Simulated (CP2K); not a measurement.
# Core excitations of 3-hydroxypyridine

Wanted: line positions and strengths at the C K edge of 3-hydroxypyridine.

Calculated with CP2K 2026.2; linear-response TDDFT with core-valence separation, all-electron GAPW.

Report form: the programs' logs are mostly left out.

### Step 1. The starting structure

Bond lengths: O1–C2 1.362 Å, C2–C3 1.387 Å, C3–C4 1.392 Å, C4–C5 1.387 Å, C5–N6 1.352 Å, C2–C7 1.387 Å, N6–C7 1.353 Å, O1–H8 0.972 Å, C3–H9 1.086 Å, C4–H10 1.084 Å, C5–H11 1.086 Å, C7–H12 1.085 Å. Angles: O1–C2–C3 118.3°, O1–C2–C7 123.0°, C3–C2–C7 118.6°, C2–O1–H8 108.9°, C2–C3–C4 119.1°, C2–C3–H9 120.3°, C4–C3–H9 120.6°, C3–C4–C5 118.3°, C3–C4–H10 121.0°, C5–C4–H10 120.7°, C4–C5–N6 123.9°, C4–C5–H11 120.9°, N6–C5–H11 115.2°, C5–N6–C7 116.4°.

### Step 2. Geometry

The start structure is a rough guess, built from the bonding pattern.

run.inp reads:

```
&GLOBAL
  PROJECT mol
  RUN_TYPE GEO_OPT
  PRINT_LEVEL LOW
  PREFERRED_DIAG_LIBRARY SCALAPACK
&END GLOBAL
&MOTION
  &GEO_OPT
    OPTIMIZER BFGS
    MAX_ITER 60
    MAX_FORCE 6.0E-4
    MAX_DR 6.0E-3
    RMS_DR 3.0E-3
  &END GEO_OPT
&END MOTION
&FORCE_EVAL
  &DFT
    BASIS_SET_FILE_NAME BASIS_MOLOPT_UZH
    POTENTIAL_FILE_NAME POTENTIAL_UZH
    CHARGE 0
    &MGRID
      CUTOFF 320
      REL_CUTOFF 40
    &END MGRID
    &SCF
      EPS_SCF 1.0E-6
      MAX_SCF 60
    &END SCF
    &XC
      &XC_FUNCTIONAL PBE
      &END XC_FUNCTIONAL
    &END XC
  &END DFT
  &SUBSYS
    &CELL
      ABC 13 13 13
      PERIODIC XYZ
    &END CELL
    &TOPOLOGY
      &CENTER_COORDINATES
      &END CENTER_COORDINATES
    &END TOPOLOGY
    &COORD
      O     2.222700    0.728000   -0.374500
      C     0.969700    0.251400   -0.136400
      C    -0.111500    1.068000   -0.431100
      C    -1.399700    0.597000   -0.194100
      C    -1.547900   -0.678500    0.330600
      N    -0.512700   -1.496100    0.627400
      C     0.727000   -1.010600    0.386200
      H     2.871600    0.050200   -0.121100
      H     0.047100    2.060700   -0.841000
      H    -2.266700    1.209700   -0.413300
      H    -2.533700   -1.088400    0.532200
      H     1.534100   -1.691300    0.635200
    &END COORD
    &KIND O
      BASIS_SET TZV2P-MOLOPT-PBE-GTH-q6
      POTENTIAL GTH-PBE-q6
    &END KIND
    &KIND C
      BASIS_SET TZV2P-MOLOPT-PBE-GTH-q4
      POTENTIAL GTH-PBE-q4
    &END KIND
    &KIND N
      BASIS_SET TZV2P-MOLOPT-PBE-GTH-q5
      POTENTIAL GTH-PBE-q5
    &END KIND
    &KIND H
      BASIS_SET TZV2P-MOLOPT-PBE-GTH-q1
      POTENTIAL GTH-PBE-q1
    &END KIND
  &END SUBSYS
&END FORCE_EVAL
```

On the command line:

```console
> OMP_NUM_THREADS=2 cp2k.psmp -i run.inp -o run.out
```

Elapsed: 2.4 min, on 2 threads of Arm Neoverse V1, shared host; peak memory 1.2 GiB.

The optimisation converged. Bond lengths (Å): O1–C2 1.377, C2–C3 1.398, C2–C7 1.404, C3–C4 1.393, C4–C5 1.400, C5–N6 1.345, N6–C7 1.342, O–H 0.974, C–H 1.089 to 1.096.

### Step 3. C K edge, PBEh(45%), aug-cc-pVDZ

One atom of each bonding pattern is excited: C2 (bonded to 2 C and O), C3 (bonded to 2 C and H), C4 (bonded to 2 C and H), C5 (bonded to C, N and H) and C7 (bonded to C, N and H).

run.inp reads:

```
&GLOBAL
  PROJECT mol
  RUN_TYPE ENERGY
  PRINT_LEVEL LOW
  PREFERRED_DIAG_LIBRARY SCALAPACK
&END GLOBAL
&FORCE_EVAL
  &DFT
    BASIS_SET_FILE_NAME EMSL_BASIS_SETS
    POTENTIAL_FILE_NAME POTENTIAL
    AUTO_BASIS RI_XAS MEDIUM
    CHARGE 0
    &MGRID
      CUTOFF 300
      REL_CUTOFF 50
      NGRIDS 5
    &END MGRID
    &QS
      METHOD GAPW
    &END QS
    &POISSON
      PERIODIC NONE
      PSOLVER WAVELET
    &END POISSON
    &SCF
      SCF_GUESS ATOMIC
      EPS_SCF 1.0E-07
      MAX_SCF 60
    &END SCF
    &XC
      &XC_FUNCTIONAL
        &HYB_GGA_XC_PBEH
          _BETA 0.45
        &END HYB_GGA_XC_PBEH
      &END XC_FUNCTIONAL
      &HF
        FRACTION 0.45
        &MEMORY
          MAX_MEMORY 4800
        &END MEMORY
      &END HF
    &END XC
    &XAS_TDP
      &DONOR_STATES
        DEFINE_EXCITED BY_INDEX
        ATOM_LIST 2 3 4 5 7
        STATE_TYPES 1s 1s 1s 1s 1s
        N_SEARCH 7
        LOCALIZE
      &END DONOR_STATES
      TAMM_DANCOFF T
      N_EXCITED 30
      GRID C 150 200
      &KERNEL
        RI_REGION 3
        &XC_FUNCTIONAL
          &HYB_GGA_XC_PBEH
            _BETA 0.45
          &END HYB_GGA_XC_PBEH
        &END XC_FUNCTIONAL
        &EXACT_EXCHANGE
          FRACTION 0.45
        &END EXACT_EXCHANGE
      &END KERNEL
    &END XAS_TDP
    &LOCALIZE
    &END LOCALIZE
  &END DFT
  &SUBSYS
    &CELL
      ABC 14 14 14
      PERIODIC NONE
    &END CELL
    &TOPOLOGY
      &CENTER_COORDINATES
      &END CENTER_COORDINATES
    &END TOPOLOGY
    &COORD
      O     2.239843    0.728267   -0.372301
      C     0.968537    0.255539   -0.135819
      C    -0.115649    1.084817   -0.436110
      C    -1.397670    0.596362   -0.192164
      C    -1.554666   -0.691262    0.333209
      N    -0.518172   -1.498529    0.620403
      C     0.714361   -1.021703    0.388744
      H     2.878792    0.039406   -0.115190
      H     0.056508    2.078978   -0.846754
      H    -2.271874    1.209938   -0.410061
      H    -2.549786   -1.093323    0.533415
      H     1.549777   -1.688491    0.632628
    &END COORD
    &KIND O
      BASIS_SET aug-cc-pVDZ
      POTENTIAL ALL
    &END KIND
    &KIND C
      BASIS_SET aug-cc-pVDZ
      POTENTIAL ALL
    &END KIND
    &KIND N
      BASIS_SET aug-cc-pVDZ
      POTENTIAL ALL
    &END KIND
    &KIND H
      BASIS_SET aug-cc-pVDZ
      POTENTIAL ALL
    &END KIND
  &END SUBSYS
&END FORCE_EVAL
```

The job ended after 2 min (2 threads; peak memory 2.5 GiB; 3.6 min of CPU time).

206 basis functions. The leading line of an atom is its first one with 35 % of the strongest within 2.5 eV of its lowest line over the strength cut. The first lines with a strength over 0.0015, states within 0.01 eV together:

```
                     atom  energy (eV)  states  strength, one atom
 C2 (bonded to 2 C and O)       283.18       1              0.0608
                                286.04       1              0.0081
                                286.82       1              0.0092
                                287.20       1              0.0067
                                287.62       1              0.0022
                                287.92       1              0.0016
                                288.72       1              0.0018
 C3 (bonded to 2 C and H)       281.27       1              0.0504
                                284.69       1              0.0109
                                285.21       1              0.0018
                                285.80       1              0.0032
                                286.20       1              0.0016
                                286.36       1              0.0020
                                286.53       1              0.0016
 C4 (bonded to 2 C and H)       281.40       1              0.0510
                                283.28       1              0.0018
                                284.44       1              0.0120
                                286.07       1              0.0038
                                286.12       1              0.0047
                                287.18       1              0.0073
                                287.78       1              0.0019
C5 (bonded to C, N and H)       281.90       1              0.0536
                                283.48       1              0.0019
                                285.09       1              0.0104
                                286.12       1              0.0020
                                286.69       1              0.0019
                                286.87       1              0.0017
                                287.60       1              0.0045
C7 (bonded to C, N and H)       281.88       1              0.0489
                                284.04       1              0.0024
                                284.92       1              0.0119
                                285.99       1              0.0037
                                286.16       1              0.0040
                                286.79       2              0.0053
                                287.60       1              0.0039
```

On this uncorrected scale the thresholds (GW2X ionisation energy less its shift, from the run below) lie at C2 288.1, C3 286.6, C4 286.5, C5 286.9 and C7 287.1 eV; lines above them are discretised continuum.

Broadened with Gaussians of full width 0.5 eV, alike atoms added (oscillator strength per eV; rows of zeros left out):

| E (eV) | sum | C2 | C3 | C4 |
| --- | --- | --- | --- | --- |
| 280.75 | 0.006 | 0.000 | 0.005 | 0.001 |
| 281.00 | 0.059 | 0.000 | 0.042 | 0.017 |
| 281.25 | 0.171 | 0.000 | 0.093 | 0.075 |
| 281.50 | 0.173 | 0.000 | 0.053 | 0.085 |
| 281.75 | 0.184 | 0.000 | 0.008 | 0.024 |
| 282.00 | 0.171 | 0.000 | 0.000 | 0.002 |
| 282.25 | 0.048 | 0.000 | 0.000 | 0.000 |
| 282.50 | 0.004 | 0.001 | 0.000 | 0.000 |
| 282.75 | 0.015 | 0.015 | 0.000 | 0.000 |
| 283.00 | 0.081 | 0.079 | 0.000 | 0.001 |
| 283.25 | 0.113 | 0.108 | 0.000 | 0.003 |
| 283.50 | 0.043 | 0.037 | 0.000 | 0.002 |
| 283.75 | 0.008 | 0.003 | 0.000 | 0.000 |
| 284.00 | 0.008 | 0.000 | 0.000 | 0.003 |
| 284.25 | 0.021 | 0.000 | 0.002 | 0.015 |
| 284.50 | 0.040 | 0.001 | 0.014 | 0.022 |
| 284.75 | 0.050 | 0.001 | 0.020 | 0.008 |
| 285.00 | 0.049 | 0.000 | 0.009 | 0.001 |
| 285.25 | 0.027 | 0.000 | 0.004 | 0.002 |
| 285.50 | 0.011 | 0.001 | 0.004 | 0.002 |
| 285.75 | 0.025 | 0.006 | 0.006 | 0.005 |
| 286.00 | 0.054 | 0.015 | 0.007 | 0.015 |
| 286.25 | 0.047 | 0.010 | 0.008 | 0.013 |
| 286.50 | 0.032 | 0.007 | 0.007 | 0.004 |
| 286.75 | 0.046 | 0.018 | 0.005 | 0.002 |
| 287.00 | 0.055 | 0.021 | 0.012 | 0.010 |
| 287.25 | 0.057 | 0.015 | 0.021 | 0.014 |
| 287.50 | 0.053 | 0.009 | 0.016 | 0.007 |
| 287.75 | 0.054 | 0.006 | 0.007 | 0.005 |
| 288.00 | 0.055 | 0.004 | 0.006 | 0.008 |
| 288.25 | 0.065 | 0.002 | 0.016 | 0.017 |
| 288.50 | 0.076 | 0.006 | 0.021 | 0.020 |
| 288.75 | 0.083 | 0.022 | 0.014 | 0.016 |
| 289.00 | 0.071 | 0.027 | 0.006 | 0.009 |
| 289.25 | 0.043 | 0.017 | 0.002 | 0.007 |
| 289.50 | 0.044 | 0.015 | 0.002 | 0.017 |
| 289.75 | 0.063 | 0.015 | 0.013 | 0.021 |
| 290.00 | 0.083 | 0.010 | 0.031 | 0.019 |
| 290.25 | 0.080 | 0.007 | 0.024 | 0.012 |
| 290.50 | 0.068 | 0.007 | 0.013 | 0.007 |
| 290.75 | 0.053 | 0.010 | 0.006 | 0.005 |

### Step 4. GW2X correction, C K edge

Changed: GW2X switched on. The orbitals of the earlier run with this functional and basis are copied in, so most of the SCF is skipped.

run.inp: that of step 3 with these lines changed.

```diff
@@ -25,3 +25,3 @@
     &SCF
-      SCF_GUESS ATOMIC
+      SCF_GUESS RESTART
       EPS_SCF 1.0E-07
@@ -64,2 +64,4 @@
       &END KERNEL
+      &GW2X
+      &END GW2X
     &END XAS_TDP
```

Elapsed: 54 s, on 2 threads; peak memory 2.6 GiB; 96 s of CPU time.

The closing ENERGY line (-321.577 Ha) differs from the SCF total energy (-323.199 Ha); it is printed after the GW2X step and isn't used here.

Against PBEh(45%) in aug-cc-pVDZ, the leading lines move by +5.68 eV (C2, to 288.86), +5.78 eV (C3, to 287.05), +5.79 eV (C4, to 287.19), +5.73 eV (C5, to 287.63) and +5.65 eV (C7, to 287.53).

```
atom  GW2X shift (eV)  core ionisation energy (eV)  leading line (eV)  term value (eV)
  C2             5.68                       293.81             288.86             4.95
  C3             5.77                       292.37             287.05             5.32
  C4             5.79                       292.28             287.19             5.09
  C5             5.73                       292.64             287.63             5.01
  C7             5.64                       292.75             287.53             5.22
```

### Step 5. Another basis, C K edge

Changed: basis from aug-cc-pVDZ to 6-311G**.

run.inp: that of step 3 with these lines changed.

```diff
@@ -92,3 +92,3 @@
     &KIND O
-      BASIS_SET aug-cc-pVDZ
+      BASIS_SET 6-311G**
       POTENTIAL ALL
@@ -96,3 +96,3 @@
     &KIND C
-      BASIS_SET aug-cc-pVDZ
+      BASIS_SET 6-311G**
       POTENTIAL ALL
@@ -100,3 +100,3 @@
     &KIND N
-      BASIS_SET aug-cc-pVDZ
+      BASIS_SET 6-311G**
       POTENTIAL ALL
@@ -104,3 +104,3 @@
     &KIND H
-      BASIS_SET aug-cc-pVDZ
+      BASIS_SET 6-311G**
       POTENTIAL ALL
```

Wall time 68 s (2 threads); peak memory 1.8 GiB; 1.8 min of CPU time.

Against PBEh(45%) in aug-cc-pVDZ, the leading lines move by -0.20 eV (C2, to 282.98), -0.25 eV (C3, to 281.02), -0.27 eV (C4, to 281.13), -0.25 eV (C5, to 281.65) and -0.23 eV (C7, to 281.65). The next line of C2 over the strength cut lies 3.42 eV higher, against 2.86.

```csv
atom,energy (eV),states,"strength, one atom"
C2 (bonded to 2 C and O),282.98,1,0.0632
,286.40,1,0.0195
,287.30,1,0.0106
,288.57,1,0.0063
C3 (bonded to 2 C and H),281.02,1,0.0522
,285.01,1,0.0216
,287.11,1,0.0046
,287.63,1,0.0038
C4 (bonded to 2 C and H),281.13,1,0.0528
,283.08,1,0.0018
,284.76,1,0.0220
,287.41,1,0.0031
"C5 (bonded to C, N and H)",281.65,1,0.0551
,283.24,1,0.0018
,285.55,1,0.0223
,287.28,1,0.0039
"C7 (bonded to C, N and H)",281.65,1,0.0505
,283.81,1,0.0026
,285.25,1,0.0228
,286.44,1,0.0057
```

### Step 6. The C K edge level by level

| level | exact exchange (%) | C2 (eV) | C3 (eV) | C4 (eV) | C5 (eV) | C7 (eV) |
| --- | --- | --- | --- | --- | --- | --- |
| PBEh(45%) | 45 | 283.18 | 281.27 | 281.40 | 281.90 | 281.88 |
| PBEh(45%) + GW2X | 45 | 288.86 | 287.05 | 287.19 | 287.63 | 287.53 |

Leading lines.

### Step 7. Outcome

```json
{"C 1s ionisation energy, PBEh(45%) + GW2X": "C2 293.81, C3 292.37, C4 292.28, C5 292.64 and C7 292.75 eV", "C K edge, leading lines, PBEh(45%) + GW2X": "C2 288.86 eV, C3 287.05 eV, C4 287.19 eV, C5 287.63 eV and C7 287.53 eV"}
```

At PBEh(45%) + GW2X the leading lines run from C3 (bonded to 2 C and H) to C2 (bonded to 2 C and O) over 1.81 eV. Not shown: PBE at the C K edge, which gave a spurious low root or one that runs against the share of exact exchange. Lines are vertical, at one geometry, with no vibrational structure. GW2X ionisation energies and lines can be off by 1 to 2 eV either way, and a good line position may hide errors that cancel. These values hold no scalar relativity, about 0.1 eV for C 1s. Rydberg lines, and the discretised continuum above threshold, depend on the basis and the box.

[Logs are printed without paths, hosts, clocks, repeated set-up lines and the standing remarks that a program may print on its own settings, such as how far it seeks lower states.]

[Hosts, paths, dates, database ids (printed as entryN), source tags and the programs' standing remarks are cut or masked in the printed files.]
